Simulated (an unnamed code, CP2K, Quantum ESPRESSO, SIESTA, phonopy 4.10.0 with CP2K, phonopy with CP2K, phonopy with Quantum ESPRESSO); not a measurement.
# ZrSeS (P3m1): modes at Γ in several programs, part 2 of 2

Is this structure of ZrSeS (P3m1) stable at the zone centre, and do the programs agree?

Quantum ESPRESSO 7.5; DFT LDA, scalar-relativistic, plane waves, JTH PAW pseudopotentials (first level; the others are named where they enter).

So far. Step 5 (Force constants by phonopy, Quantum ESPRESSO LDA (own …): The lowest optical mode at Γ lies at 119 cm⁻¹. Step 7 (Atoms to rest in the given cell, CP2K LDA …): The free energy falls by 0.0 meV an atom, and the optimiser's largest gradient ends at 6.3e-4 eV/Å.

## Step 8: Forces on displaced atoms, CP2K LDA DZVP-MOLOPT-SR-GTH

Level of this step: DFT LDA, Gaussian and plane waves, DZVP-MOLOPT-SR-GTH basis, GTH pseudopotentials (CP2K).

In this tall cell the chosen directions point almost along c, so the in-plane shifts are only some thousandths of an Å and the in-plane and shear modes carry more noise.

File forces.py:

```python
import os
import numpy as np
from ase.io import read, write
from ase.units import Rydberg
from ase.calculators.cp2k import CP2K
from glob import glob

INP = '''&FORCE_EVAL
 &DFT
  &XC
   &XC_FUNCTIONAL PADE
   &END
  &END
  &MGRID
   REL_CUTOFF 60
  &END
  &QS
   EPS_DEFAULT 1E-12
  &END
  &KPOINTS
   SCHEME MONKHORST-PACK 9 9 1
   GAMMA_CENTERED T
  &END
  &SCF
   EPS_SCF 2E-8
   SCF_GUESS ATOMIC
   ADDED_MOS 8
   &DIAGONALIZATION
   &END
   &MIXING
    METHOD BROYDEN_MIXING
    ALPHA 0.2
    NBUFFER 10
   &END
   &SMEAR
    METHOD FERMI_DIRAC
    ELECTRONIC_TEMPERATURE 300
   &END
  &END
 &END
&END'''

def calculator(label):
    return CP2K(command='mpirun -n 2 cp2k.psmp -s', label=label, xc=None, basis_set='DZVP-MOLOPT-SR-GTH', basis_set_file='BASIS_MOLOPT',
                potential_file='GTH_POTENTIALS', pseudo_potential='GTH-PADE', cutoff=800 * Rydberg, max_scf=200,
                stress_tensor=False, print_level='MEDIUM', inp=INP)

forces = []
for name in sorted(glob('POSCAR-*')):
    atoms = read(name, format='vasp')
    atoms.calc = calculator(name.replace('POSCAR', 'disp'))
    forces.append(atoms.get_forces())
    print(name, 'energy', round(atoms.get_potential_energy(), 6), 'eV  largest force', round(float(abs(forces[-1]).max()), 5), 'eV/A', flush=True)
    atoms.calc.close()
np.save('forces.npy', np.array(forces))
```

File POSCAR:

```
Zr S  Se
 1.0000000000000000
     3.6561750900210144    0.0000000000000000    0.0000000000000000
    -1.8280875200105071    3.1663405230758115    0.0000000000000000
     0.0000000000000000    0.0000000000000000   20.0000000000000000
 Zr  S   Se 
   1   1   1
Direct
  0.0000000000000000  0.0000000000000000  0.5024080000000000
  0.3333333333333333  0.6666666666666666  0.5714304000000000
  0.6666666666666666  0.3333333333333333  0.4211618000000000
```

File displace.py:

```python
import phonopy
from phonopy.interface.calculator import read_crystal_structure, write_supercells_with_displacements

cell, info = read_crystal_structure('POSCAR', interface_mode='vasp')
ph = phonopy.Phonopy(cell, supercell_matrix=[1, 1, 1], primitive_matrix='P')
ph.generate_displacements(distance=0.02)
write_supercells_with_displacements('vasp', ph.supercell, ph.supercells_with_displacements)
ph.save('phonopy_disp.yaml')
print(len(ph.supercells_with_displacements), 'displaced supercells of', len(ph.supercell), 'atoms')
```

Run with:

```console
> python displace.py
> python forces.py
```

What it wrote:

```text
POSCAR-001 energy -1824.918268 eV  largest force 0.31007 eV/A
POSCAR-002 energy -1824.918269 eV  largest force 0.31021 eV/A
POSCAR-003 energy -1824.919468 eV  largest force 0.18625 eV/A
POSCAR-004 energy -1824.919472 eV  largest force 0.18736 eV/A
POSCAR-005 energy -1824.919407 eV  largest force 0.19546 eV/A
POSCAR-006 energy -1824.919408 eV  largest force 0.19308 eV/A
```

Worked out from the results:

- net force left over, by displaced cell: 6.00e-5, 1.00e-5, 6.00e-5, 6.00e-5, 6.00e-5, 6.00e-5 eV/Å

The largest force components lie between 0.19 and 0.31 eV/Å.

## Step 9: Force constants by phonopy, CP2K LDA DZVP-MOLOPT-SR-GTH

File phonons.py:

```python
import numpy as np
import phonopy

ph = phonopy.load('phonopy_disp.yaml', produce_fc=False, is_nac=False)
f = np.load('forces.npy')
ph.forces = f - f.mean(axis=1, keepdims=True)
ph.produce_force_constants()
ph.symmetrize_force_constants()
ph.run_qpoints([[0, 0, 0]])
print('THz', np.round(ph.qpoints.frequencies[0], 3))
ph.set_irreps([0, 0, 0], degeneracy_tolerance=0.05)
ph.show_irreps()
```

Run with:

```console
> python phonons.py
```

What it wrote:

```text
THz [-0.    -0.     0.     3.593  3.593  6.937  6.937  7.034  9.783]

-------------------------------
  Irreducible representations
-------------------------------
q-point: [0. 0. 0.]
Point group: 3m
Point group at q-point: 3m

Original rotation matrices:

     1         2         3         4         5         6
 --------  --------  --------  --------  --------  --------
  1  0  0   0 -1  0  -1  1  0   0 -1  0  -1  1  0   1  0  0
  0  1  0   1 -1  0  -1  0  0  -1  0  0   0  1  0   1 -1  0
  0  0  1   0  0  1   0  0  1   0  0  1   0  0  1   0  0  1

Transformation matrix:

 1.000 -0.000  0.000
 0.000  1.000  0.000
 0.000  0.000  1.000

Rotation matrices after transformation matrix:

     E        C3        C3        sgv       sgv       sgv
 --------  --------  --------  --------  --------  --------
  1  0  0   0 -1  0  -1  1  0   0 -1  0  -1  1  0   1  0  0
  0  1  0   1 -1  0  -1  0  0  -1  0  0   0  1  0   1 -1  0
  0  0  1   0  0  1   0  0  1   0  0  1   0  0  1   0  0  1

Character table:

  1 (  -0.000): Not found. Try adjusting tolerance value in IRREPS.
    ( 3,   0.0) ( 0,   0.0) ( 0,   0.0) ( 1,   0.0) ( 1,   0.0) ( 1,   0.0)

  4 (   3.593): E
    ( 2,   0.0) ( 1, 180.0) ( 1, 180.0) ( 0,   0.0) ( 0,   0.0) ( 0,   0.0)

  6 (   6.937): E
    ( 2,   0.0) ( 1, 180.0) ( 1, 180.0) ( 0,   0.0) ( 0,   0.0) ( 0,   0.0)

  8 (   7.034): A1
    ( 1,   0.0) ( 1,   0.0) ( 1,   0.0) ( 1,   0.0) ( 1,   0.0) ( 1,   0.0)

  9 (   9.783): A1
    ( 1,   0.0) ( 1,   0.0) ( 1,   0.0) ( 1,   0.0) ( 1,   0.0) ( 1,   0.0)
```

Numbers from this step:

- highest optical zone-centre mode (no LO-TO term): 326.3 cm⁻¹
- lowest optical zone-centre mode: 119.8 cm⁻¹

No LO-TO term; unit eigenvectors of the mass-weighted matrix. The modes at Γ (shares of kinetic energy by element, %):

```tsv
mode	frequency (cm⁻¹)	Zr %	S %	Se %
1	0.0	45	16	39
2	0.0	45	16	39
3	0.0	45	16	39
4	119.8	48	0	51
5	119.8	48	0	51
6	231.4	7	84	10
7	231.4	7	84	10
8	234.6	22	18	60
9	326.3	33	67	1
```

The highest optical mode goes from 323.4 cm⁻¹ in the first level to 326.3 cm⁻¹ in the same cell.

## Step 10: The two compared: Quantum ESPRESSO LDA JTH PAW 40 (own cell) and CP2K LDA DZVP-MOLOPT-SR-GTH 800

Modes are matched by rank at each shared wavevector, so modes of unlike symmetry can be paired where their order differs.

Worked out from the results:

| Property | Result |
| --- | --- |
| root-mean-square difference | 2.14 cm⁻¹ |
| largest difference | 3.03 cm⁻¹ |

Mode numbers are those of the first run; the acoustic modes at Γ are left out. Frequencies side by side, by row:

```tsv
q (reciprocal lattice)	mode	Quantum ESPRESSO LDA JTH PAW 40 (own cell) (cm⁻¹)	CP2K LDA DZVP-MOLOPT-SR-GTH 800 (cm⁻¹)
0 0 0	4	119.1	119.8
0 0 0	5	119.1	119.8
0 0 0	6	229.3	231.4
0 0 0	7	229.3	231.4
0 0 0	8	231.6	234.6
0 0 0	9	323.4	326.3
```

The largest difference on the solved modes is 3.0 cm⁻¹, 0.94 % of the first level's highest frequency, between 232 and 235 cm⁻¹ as paired by rank.

## Step 11: All levels side by side

Results are set side by side.

Optical modes at the zone centre, no LO-TO term. Levels:

```tsv
level	volume (Å³/atom)	highest (cm⁻¹)	median (cm⁻¹)	lowest optical (cm⁻¹)	imaginary modes
Quantum ESPRESSO LDA JTH PAW 40 (own cell)	77.18	323.4	229.3	119.1	0
CP2K LDA DZVP-MOLOPT-SR-GTH 800	77.18	326.3	231.4	119.8	0
```

The highest mode spans 323.4 to 326.3 cm⁻¹ over the rows.

## Step 12: What came out

```
space group after relaxation                                                : P3m1
highest and lowest optical mode, Quantum ESPRESSO LDA JTH PAW 40 (own cell) : 323 and 119 cm⁻¹
highest and lowest optical mode, CP2K LDA DZVP-MOLOPT-SR-GTH 800            : 326 and 120 cm⁻¹
highest optical zone-centre mode (no LO-TO term) (first level)              : 323.4 cm⁻¹
```

**Reading.** With Quantum ESPRESSO LDA the optical modes of ZrSeS at the zone centre run from 119 to 323 cm⁻¹, so it is stable at Γ. In the first level's cell, CP2K LDA DZVP-MOLOPT-SR-GTH 800 misses Quantum ESPRESSO LDA JTH PAW 40 by 0.66 % of its highest frequency (root mean square). Where modes are paired by rank, a crossing of modes can hide larger changes than these shares show. No phonons were obtained from SIESTA LDA DZP. No row of the table has an imaginary mode at the zone centre; other wavevectors were not solved. These are harmonic frequencies at zero temperature: anharmonic shifts and linewidths and thermal expansion are left out. The sheet is repeated along c with vacuum between and no cut of the Coulomb interaction. The unnamed code's run uses PAW files made for PBE under another functional. The sheet was typed on a prototype.

[Host names and launcher messages were left out of these logs when they were recorded.]

[Logs are printed without paths, hosts, clocks, repeated set-up lines and the standing remarks that a program may print on its own settings, such as how far it seeks lower states.]

[Hosts, paths, dates, database ids (printed as entryN), source tags and the programs' standing remarks are cut or masked in the printed files.]
